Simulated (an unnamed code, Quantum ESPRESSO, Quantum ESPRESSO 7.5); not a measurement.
**honeycomb GaAs, 1 layer: biaxial strain by an ASE script**

How do the band edges of honeycomb GaAs, 1 layer move against the vacuum when the sheet is stretched?

Program: Quantum ESPRESSO 7.5. Level of theory: plane-wave DFT, PBE, GBRV ultrasoft pseudopotentials (geometry by the unnamed code with PAW datasets; geometry under PBE). Results are calculated unless marked as measured.

## Step 1: Starting point

The cell holds 2 atoms: 1 As and 1 Ga. Its edges and angles: a = 4.050 Å, b = 4.050 Å, c = 15.580 Å, α = 90.0°, β = 90.0°, γ = 120.0°. It derives from GaAs. Vacuum lies along c.

Structure file:

```cif
data_structure
_symmetry_space_group_name_H-M 'P 1'
_symmetry_Int_Tables_number 1
_cell_length_a 4.0500
_cell_length_b 4.0500
_cell_length_c 15.5800
_cell_angle_alpha 90.000
_cell_angle_beta 90.000
_cell_angle_gamma 120.000
_cell_volume 221.31
loop_
_atom_site_label
_atom_site_type_symbol
_atom_site_fract_x
_atom_site_fract_y
_atom_site_fract_z
_atom_site_occupancy
As1 As 0.66667 0.33333 0.48139 1
Ga2 Ga 0.33333 0.66667 0.51861 1
```

This sheet is a model structure: its symmetry is held, and its stability is not tested here.

## Step 2: Geometry from the unnamed code

A relaxation in the unnamed code fixes the structure of this slab for the runs on it.

Input file input.yaml:

```yaml
crystal:
  lattice:
    - [4.05, 0.0, 0.0]
    - [-2.025, 3.5074028853, 0.0]
    - [0.0, 0.0, 15.58]
  atoms:
    - { symbol: As, position: [0.6666666667, 0.3333333333, 0.4813863928] }
    - { symbol: Ga, position: [0.3333333333, 0.6666666667, 0.5186136072] }
kpoints:
  mp_grid: { grid: [12, 12, 1] }
hamiltonian:
  xc: pbe
scf:
  occupations: { method: fermi_dirac, width: 0.05 }
  convergence: { dr2_threshold: 1.0e-08 }
efield:
  axis: 3
  dipole_correction: true
  ramp_position: 0.97
  ramp_width: 0.04
relax:
  f_tol: 0.01
  cell: { fix: [c, alpha, beta] }
output:
  write_potential: true
  write_density: true
  volumetric_format: npy
```

The run is started by

```bash
$ dft run input.yaml --threads 2 --pin off --max-ram 4096MiB --backend cpu --events-out ev --progress --plain --runs-dir out
```

Numbers of over 12 decimals in the logs are rounded to 6 here.

The log of the run:

```text
Warning: relax.cell: scf.convergence.dr2_threshold = 1e-8 eV is looser than the 2e-10 eV advised for a relaxation that steers and ends on the stress (1e-10 eV for each atom of the cell: 2). What an SCF threshold leaves in a stress goes as its square root, and in the free energy as the threshold itself, and one threshold admits the most on a small cell: [figures from the program's tests cut] Set scf.convergence.dr2_threshold to 2e-10 eV or tighter. The threshold is an SCF's pass mark: one that does not reach it within its budget of iterations ends unconverged, or closes short of it on a stop that the run arms, and scf.convergence.dr2_threshold's page says what that costs each kind of run
Engine: dft, x86_64-unknown-linux-gnu
Pseudopotentials: kind: paw
Pseudopotential: As, paw, valence charge 15, recommended cutoff 420 eV (normal), As.paw
Pseudopotential: Ga, paw, valence charge 13, recommended cutoff 420 eV (normal), Ga.paw
Functional definition: PBE
  parameter kappa = 0.804
  parameter beta = 0.066725
  exchange = pbe_x(kappa = kappa, mu = beta*pi^2/3)
  correlation = pbe_c(beta = beta)
Crystal: 2 atoms, lattice volume = 221.314 Å³
Basis set: ecut = 420 eV, 4373 PW (Γ), exchange–correlation on 60×60×216 points (8 copies of the dense FFT grid, shifted against one another)
Bands: 18, of which v1, the nominal top of the filled ones, is band 14 counted from 1 (13 counted from 0)
Symmetry: 6 space group operations
Space group: P3m1 (ITA 156), of the structure as read, at distance tolerance 6.0e-5 Å
k-points: 19 of 144 (time reversal used)
Non-local potential: As, projectors of the file, l = 0: 2, l = 1: 2, l = 2: 3, l = 3: 1
Non-local potential: Ga, projectors of the file, l = 0: 2, l = 1: 2, l = 2: 3, l = 3: 1
PAW form: soft (Blöchl's): semilocal exchange-correlation on the pseudo side does not see the compensation charge
PAW one-centre angular grid: As, 590 points (default); XC on 64 Gauss nodes
PAW one-centre angular grid: Ga, 590 points (default); XC on 64 Gauss nodes
Initial density: superposition of atomic densities (neutral atoms: chi_scale 0, normalization atom), corrected by the library's trained network
Initial wavefunctions: pseudopotential atomic-orbital guess
Functional: x = pbe(κ = 0.804, μ = 0.219515), c = pbe(β = 0.066725)
SCF iter   1: F=—  HF=-8639.051812 eV  |F-HF|=—  |Δ(HF+E_count)|=         —  Δρ=1.67e-3  dr2=8.52e-3  ethr=1.77e-3  p=0.041 e·Å  D=3.36e-2 V/Å  ΔV_dip=-0.52 eV  dr2_dipole=6.58e-5  V_vac-E_F(+/−)=4.23/4.76 eV  ⟨swp⟩=6.4  Hψ=1739  notcnv=0
efield: sawtooth ramp at fractional position 0.9700 (set: `efield.ramp_position`, or a place that a band, a saddle search or an elastic batch's reference lends), width 0.0400; the density the first Hamiltonian is built on has a dipole p = 0.041 e·Å; the dipole correction subtracts the counter field D = 3.36e-2 V/Å, which shifts the + side's vacuum level by -0.52 eV against the − side's; the planar-averaged density in the ramp window peaks in size at 1.0e-4 e/Å³
preconditioner: auto → Resta (q_TF=auto, 1.933 Å⁻¹)  ε∞=1.5  [insulator: Δε(μ)=1.070 eV  Ē_g=14.320 eV  σ=0.050 eV  W_gap=1.00  n_scr=26 (ndim 8)  ℏωp=10.6 eV  f_vac=0.716  D(μ)=0.00/eV (n_scr^D=0)  ε∞_Penn≈1.5  vacuum switching on, ρ_ref=1.5e-2 e/Å³]
SCF iter   2: F=—  HF=-8639.051616 eV  |F-HF|=—  |Δ(HF+E_count)|=   1.95e-4  Δρ=7.61e-4  dr2=1.63e-3  ethr=3.04e-5  p=0.050 e·Å  D=4.06e-2 V/Å  ΔV_dip=-0.63 eV  dr2_dipole=1.15e-4  V_vac-E_F(+/−)=4.24/4.88 eV  ⟨swp⟩=2.5  Hψ=651  notcnv=0
SCF iter   3: F=—  HF=-8639.052963 eV  |F-HF|=—  |Δ(HF+E_count)|=   1.35e-3  Δρ=3.82e-4  dr2=1.43e-3  ethr=5.82e-6  p=0.063 e·Å  D=5.18e-2 V/Å  ΔV_dip=-0.81 eV  dr2_dipole=2.49e-4  V_vac-E_F(+/−)=4.20/5.00 eV  ⟨swp⟩=2.9  Hψ=612  notcnv=0
SCF iter   4: F=—  HF=-8639.052686 eV  |F-HF|=—  |Δ(HF+E_count)|=   2.76e-4  Δρ=1.29e-4  dr2=3.15e-5  ethr=5.10e-6  p=0.059 e·Å  D=4.84e-2 V/Å  ΔV_dip=-0.75 eV  dr2_dipole=7.32e-7  V_vac-E_F(+/−)=4.23/4.99 eV  ⟨swp⟩=2.9  Hψ=562  notcnv=0
SCF iter   5: F=—  HF=-8639.052756 eV  |F-HF|=—  |Δ(HF+E_count)|=   6.95e-5  Δρ=6.24e-5  dr2=9.33e-6  ethr=1.12e-7  p=0.060 e·Å  D=4.90e-2 V/Å  ΔV_dip=-0.76 eV  dr2_dipole=9.84e-7  V_vac-E_F(+/−)=4.23/4.99 eV  ⟨swp⟩=2.2  Hψ=596  notcnv=0
SCF iter   6: F=—  HF=-8639.052769 eV  |F-HF|=—  |Δ(HF+E_count)|=   1.38e-5  Δρ=1.22e-5  dr2=4.67e-7  ethr=3.33e-8  p=0.060 e·Å  D=4.88e-2 V/Å  ΔV_dip=-0.76 eV  dr2_dipole=1.75e-9  V_vac-E_F(+/−)=4.23/4.99 eV  ⟨swp⟩=2.2  Hψ=600  notcnv=0
SCF iter   7: F=—  HF=-8639.052770 eV  |F-HF|=—  |Δ(HF+E_count)|=   4.86e-7  Δρ=3.86e-6  dr2=2.79e-8  ethr=1.67e-9  p=0.060 e·Å  D=4.87e-2 V/Å  ΔV_dip=-0.76 eV  dr2_dipole=5.13e-10  V_vac-E_F(+/−)=4.23/4.99 eV  ⟨swp⟩=2.0  Hψ=553  notcnv=0
SCF iter   8: F=-8639.052770 eV  HF=-8639.052770 eV  |F-HF|=2.64e-8  |Δ(HF+E_count)|=   2.79e-7  Δρ=9.55e-7  dr2=2.94e-9  ethr=3.57e-11  p=0.060 e·Å  D=4.87e-2 V/Å  ΔV_dip=-0.76 eV  dr2_dipole=5.59e-11  V_vac-E_F(+/−)=4.23/4.99 eV  ⟨swp⟩=8.8  Hψ=2008  notcnv=0
SCF 1 converged in 8 iterations: F = -8639.052770 eV  dr2 = 2.94e-9
  greatest PAW one-centre occupation: 0.999 electrons in one spin orbital (limit 2), on the As atom at site 0 (counted from 0), in its partial waves of l = 2
relax step   1: F+E_penalty+E_count = -8639.05277027 eV  Δ(F+E_penalty+E_count) = +0.000e0 eV  max|allowed force component| = 1.238e-2 eV/Å  Δτ_max = 0.0000 Å  P = -0.047 GPa  Ω = 221.314 Å³  fix = [c, alpha, beta]  reactions: c -0.005 GPa  (8 SCF iters, accepted)
Crystal: 2 atoms, lattice volume = 220.922 Å³
Basis set: ecut = 420 eV, 4361 PW (Γ), exchange–correlation on 60×60×216 points (8 copies of the dense FFT grid, shifted against one another)
Initial density: handed on by an earlier stage of this run
Initial wavefunctions: those handed on with the density
iter 1 solved again at ethr=4.16e-8 eV; its pass at ethr=3.10e-3 eV (dr2=1.16e-5 eV) is discarded
SCF iter   1: F=—  HF=-8639.052888 eV  |F-HF|=—  |Δ(HF+E_count)|=         —  Δρ=5.10e-5  dr2=1.24e-5  ethr=4.16e-8  p=0.059 e·Å  D=4.87e-2 V/Å  ΔV_dip=-0.76 eV  dr2_dipole=2.88e-7  V_vac-E_F(+/−)=4.23/4.99 eV  ⟨swp⟩=2.4  Hψ=2058  notcnv=0
efield: sawtooth ramp at fractional position 0.9700 (set: `efield.ramp_position`, or a place that a band, a saddle search or an elastic batch's reference lends), width 0.0400; the density the first Hamiltonian is built on has a dipole p = 0.059 e·Å; the dipole correction subtracts the counter field D = 4.87e-2 V/Å, which shifts the + side's vacuum level by -0.76 eV against the − side's; the planar-averaged density in the ramp window peaks in size at 4.7e-6 e/Å³
preconditioner: auto → Resta (q_TF=auto, 1.934 Å⁻¹)  ε∞=1.5  [insulator: Δε(μ)=1.102 eV  Ē_g=14.394 eV  σ=0.050 eV  W_gap=1.00  n_scr=26 (ndim 8)  ℏωp=10.6 eV  f_vac=0.716  D(μ)=0.00/eV (n_scr^D=0)  ε∞_Penn≈1.5  vacuum switching on, ρ_ref=1.5e-2 e/Å³]
SCF iter   2: F=—  HF=-8639.052890 eV  |F-HF|=—  |Δ(HF+E_count)|=   1.83e-6  Δρ=2.23e-5  dr2=2.79e-6  ethr=4.16e-8  p=0.060 e·Å  D=4.89e-2 V/Å  ΔV_dip=-0.76 eV  dr2_dipole=3.96e-7  V_vac-E_F(+/−)=4.23/4.99 eV  ⟨swp⟩=2.1  Hψ=419  notcnv=0
SCF iter   3: F=—  HF=-8639.052905 eV  |F-HF|=—  |Δ(HF+E_count)|=   1.50e-5  Δρ=1.26e-5  dr2=1.14e-6  ethr=9.96e-9  p=0.059 e·Å  D=4.87e-2 V/Å  ΔV_dip=-0.76 eV  dr2_dipole=1.68e-7  V_vac-E_F(+/−)=4.23/4.99 eV  ⟨swp⟩=3.0  Hψ=617  notcnv=0
SCF iter   4: F=—  HF=-8639.052905 eV  |F-HF|=—  |Δ(HF+E_count)|=   2.20e-7  Δρ=3.65e-6  dr2=2.54e-8  ethr=4.06e-9  p=0.060 e·Å  D=4.88e-2 V/Å  ΔV_dip=-0.76 eV  dr2_dipole=4.47e-10  V_vac-E_F(+/−)=4.23/4.99 eV  ⟨swp⟩=2.0  Hψ=384  notcnv=0
SCF iter   5: F=-8639.052905 eV  HF=-8639.052905 eV  |F-HF|=1.91e-9  |Δ(HF+E_count)|=   1.41e-8  Δρ=1.26e-6  dr2=2.65e-9  ethr=3.57e-11  p=0.060 e·Å  D=4.88e-2 V/Å  ΔV_dip=-0.76 eV  dr2_dipole=6.52e-11  V_vac-E_F(+/−)=4.23/4.99 eV  ⟨swp⟩=8.0  Hψ=1959  notcnv=0
SCF 2 converged in 5 iterations: F = -8639.052905 eV  dr2 = 2.65e-9
relax step   2: F+E_penalty+E_count = -8639.05290502 eV  Δ(F+E_penalty+E_count) = -1.347e-4 eV  max|allowed force component| = 7.035e-3 eV/Å  Δτ_max = 0.0001 Å  P = -0.019 GPa  Ω = 220.922 Å³  energy of the carried Pulay correction = +1.657e-5 eV  fix = [c, alpha, beta]  reactions: c -0.003 GPa  (5 SCF iters, accepted)
Initial wavefunctions: pseudopotential atomic-orbital guess (no wavefunctions were taken with the density)
iter 1 solved again at ethr=2.21e-7 eV; its pass at ethr=3.10e-3 eV (dr2=6.20e-5 eV) is discarded
SCF iter   1: F=—  HF=-8639.052870 eV  |F-HF|=—  |Δ(HF+E_count)|=         —  Δρ=1.19e-6  dr2=2.78e-9  ethr=2.21e-7  p=0.060 e·Å  D=4.88e-2 V/Å  ΔV_dip=-0.76 eV  dr2_dipole=1.17e-10  V_vac-E_F(+/−)=4.23/4.99 eV  ⟨swp⟩=3.3  Hψ=2750  notcnv=0
efield: sawtooth ramp at fractional position 0.9700 (set: `efield.ramp_position`, or a place that a band, a saddle search or an elastic batch's reference lends), width 0.0400; the density the first Hamiltonian is built on has a dipole p = 0.060 e·Å; the dipole correction subtracts the counter field D = 4.88e-2 V/Å, which shifts the + side's vacuum level by -0.76 eV against the − side's; the planar-averaged density in the ramp window peaks in size at 4.7e-6 e/Å³
eigensolver tolerance schedule: the retry pair's looser diagonalisation over-reported the residual by 22332.68 of it (diagonalisation noise at an unbounded share of the residual, at the tolerance the schedule requests for it); recorded, not acted on — ethr = c·dr2/N_el stays at c = 1.0e-1
preconditioner: auto → Resta (q_TF=auto, 1.934 Å⁻¹)  ε∞=1.5  [insulator: Δε(μ)=1.103 eV  Ē_g=14.393 eV  σ=0.050 eV  W_gap=1.00  n_scr=26 (ndim 8)  ℏωp=10.6 eV  f_vac=0.716  D(μ)=0.00/eV (n_scr^D=0)  ε∞_Penn≈1.5  vacuum switching on, ρ_ref=1.5e-2 e/Å³]
SCF iter   2: F=—  HF=-8639.052891 eV  |F-HF|=—  |Δ(HF+E_count)|=   2.07e-5  Δρ=8.22e-7  dr2=1.25e-9  ethr=9.92e-12  p=0.060 e·Å  D=4.88e-2 V/Å  ΔV_dip=-0.76 eV  dr2_dipole=3.75e-11  V_vac-E_F(+/−)=4.23/4.99 eV  ⟨swp⟩=12.1  Hψ=2515  notcnv=0
SCF iter   3: F=-8639.052891 eV  HF=-8639.052891 eV  |F-HF|=2.38e-10  |Δ(HF+E_count)|=  7.62e-10  Δρ=3.60e-7  dr2=3.54e-10  ethr=4.45e-12  p=0.060 e·Å  D=4.88e-2 V/Å  ΔV_dip=-0.76 eV  dr2_dipole=2.74e-11  V_vac-E_F(+/−)=4.23/4.99 eV  ⟨swp⟩=5.0  Hψ=1800  notcnv=0
SCF 3 converged in 3 iterations: F = -8639.052891 eV  dr2 = 3.54e-10
relax step   3: F+E_penalty+E_count = -8639.05289064 eV  Δ(F+E_penalty+E_count) = +1.438e-5 eV  max|allowed force component| = 7.040e-3 eV/Å  Δτ_max = 0.0000 Å  P = -0.019 GPa  Ω = 220.922 Å³  fix = [c, alpha, beta]  reactions: c -0.003 GPa  stress off target by 2.72e-2 GPa on what of the cell is left free  SCF on the basis re-selected at this cell (its energy is not comparable with the rows above)  (3 SCF iters)
basis re-selected at this cell: Δ(F+E_penalty+E_count) = +1.438e-5 eV, ΔP = -0.000 GPa vs the last step (what re-selecting the basis moved, of the pressure what is left beyond the Pulay correction that the steps carried, after the strain that the cell walked since its last selection, with what the two solves' SCF thresholds leave and, on support functions, any second-order correction that the steps lacked; it is no m [...]
SCF converged after 3 iterations
Free energy (F): -8639.052891 eV
Harris-Foulkes:  -8639.052891 eV  (|F-HF|=2.38e-10)
Internal energy: -8639.052890 eV  (E = F + TS)
E sigma→0 (E₀):  -8639.052890 eV
Entropy (-TS):   -0.000000 eV (-0.000 meV/atom)
Fermi energy:    -1.988508 eV
Dipole field:    D = 0.048772 V/Å  (p = 0.059545 e·Å, saw-weighted, corrected)
Work function:   Φ+ = 4.2258 eV   Φ− = 4.9856 eV
Levels:          The Fermi level and band energies are counted from a zero that moves with the ramp; work functions are not
--- Per-component energies (eV) ---
  E_band       = -595.122536
  E_kinetic    = 216.768570
  E_local      = -13701.438355  (includes V_loc(G=0)·N_el)
  E_nonlocal   = -246.961657
  E_hartree    = 6724.455698
  E_xc         = -147.086215
  E_vxc        = -135.386534  (∫ρ·V_xc dr)
  E_paw        = -3822.626762  (= ΣΔE_a)
  E_vpaw       = -176.834064  (= ΣTr[D̂ρ^β])
  E_aug_tail   = -0.000119  (compensation charges beyond the density's cutoff)
  E_efield     = 0.001452  (sawtooth field / dipole correction)
  E_vefield    = -0.181581  (∫n·V_field dr)
  E_ewald      = 2337.834499
  E_smearing   = -0.000000  (= −TS)
  E_closure    = -0.000000  (closes the sum)
  Σ components = -8639.052891   (vs F -8639.052891, Δ=0.00e0)
--- Forces (eV/Å), atoms counted from 1 ---
  atom   1  As    -0.00000000     0.00000000     0.00703809
  atom   2  Ga     0.00000000    -0.00000000    -0.00704108
  max |Σ_I F_I| component: 2.98e-6 eV/Å
--- Stress (GPa, compression-positive) ---
       -0.027181       0.000000       0.000000
        0.000000      -0.027181       0.000000
        0.000000       0.000000      -0.002777
  P = ⅓ Tr σ = -0.0190 GPa (-0.190 kbar)
--- Band table (eV; the first three rows and the last of 19) ---
  k-point 0: bands = [... 10 lower, -13.6566, -5.0416, -2.6990, -2.6990, -1.4646, 0.8387, 2.4435, 2.4435]
  k-point 1: bands = [... 10 lower, -13.5924, -5.0829, -3.4322, -2.8319, -0.7442, 0.9168, 2.3094, 2.6495]
  k-point 2: bands = [... 10 lower, -13.4041, -5.5088, -4.0528, -3.1500, -0.0801, 1.0395, 2.3821, 2.8724]
  k-point 18: bands = [... 10 lower, -12.0007, -8.4799, -5.6922, -2.5680, -0.7477, 2.8826, 3.8919, 4.5739]
--- Relaxed structure (2 steps of the walk, 2 accepted, 1 SCFs on fresh bases) ---
  F+E_penalty+E_count = -8639.05289064 eV   max|allowed force component| = 7.040e-3 eV/Å   (the final SCF, on the basis selected at the relaxed cell)
  cell:  # Å, volume = 220.9225 Å³
    - [4.046419, 0, 0]
    - [-2.023210, 3.504302, 0]
    - [0, 0, 15.58]
  atoms:
    - { symbol: As, position: [0.666667, 0.333333, 0.481393] }
    - { symbol: Ga, position: [0.333333, 0.666667, 0.518607] }
```

Wall time 6.3 s (2 threads of Intel Xeon 6975P-C (Granite Rapids), shared host); peak memory 0.49 GiB; 12 s of CPU time.

Little changed from the start: no atom moved by 0.005 Å and no cell edge by 0.1 %.

Read from the output:

```
free energy                                                      : -8639.0529 eV
Fermi energy                                                     : -1.989 eV
gap by band count                                                : 1.103 eV
symmetry operations                                              : 6
dipole along the normal                                          : 0.05955 e·Å
vacuum level at the upper face over a Fermi level inside the gap : 4.226 eV
vacuum level at the lower face over a Fermi level inside the gap : 4.986 eV
```

(Continued in part 2 of 2.)

[Logs are printed without paths, hosts, clocks, repeated set-up lines and the standing remarks that a program may print on its own settings, such as how far it seeks lower states.]

[Hosts, paths, dates, database ids (printed as entryN), source tags and the programs' standing remarks are cut or masked in the printed files.]

[Maps of the electrostatic potential energy from the unnamed code leave out the sawtooth potential of an applied field or a dipole correction, so their vacuum need not be flat; planar profiles and work functions include it.]
